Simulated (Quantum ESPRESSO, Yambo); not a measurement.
An input for Yambo 5.3.0 (Te2Mo (2H monolayer)):

```
optics
bss
bse
em1s
dipoles
rim_cut
rim_w
RandQpts= 3000000
RandGvec= 100 RL
CUTGeo= "slab z"
RandGvecW= 9 RL
Chimod= "HARTREE"
BSKmod= "SEX"
BSEmod= "resonant"
BSSmod= "d"
BSENGexx= 20 Ry
BSENGBlk= 4 Ry
% BSEQptR
 1 | 1 |
%
% BSEBands
 59 | 66 |
%
% BEnRange
 0 | 4 | eV
%
% BDmRange
 0.05 | 0.05 | eV
%
BEnSteps= 81
% BLongDir
 1 | 0 | 0 |
%
% BndsRnXs
 45 | 106 |
%
NGsBlkXs= 4 Ry
% LongDrXs
 1 | 1 | 0 |
%
% KfnQP_E
 0.676 | 1.0 | 1.0 |
%
WRbsWF
FFTGvecs= 40 Ry
```

```sh
OMP_NUM_THREADS=4 mpirun -n 2 yambo -F bse6.in -J bse6 -C bse6 > bse6.log
```

The stored states that it reads are on a 18×18×1 mesh. The cell holds 3 atoms: 1 Mo and 2 Te. Cell: a = 3.560 Å, b = 3.560 Å, c = 17.000 Å, α = 90.0°, β = 90.0°, γ = 120.0°. Vacuum lies along c.

Question: How long will it take on 2 MPI ranks of Arm Neoverse V2, shared host, and how much memory?

It took 16 min; on shared hardware allow 8 min to 32 min. Peak host memory was 1.9 GiB.

The kernel grows as the square of the matrix size, and full diagonalisation as its cube.

[Paths, hosts, dates, memory and timing lines, banners, echoed tables and standing remarks are left out of the program output.]

[Logs are printed without paths, hosts, clocks, repeated set-up lines and the standing remarks that a program may print on its own settings, such as how far it seeks lower states.]

[Runs of the session that timed out or met a known fault of the program may be left out.]

[Hosts, paths, dates, database ids (printed as entryN), source tags and the programs' standing remarks are cut or masked in the printed files.]

[This study's Quantum ESPRESSO runs used version 7.5.]
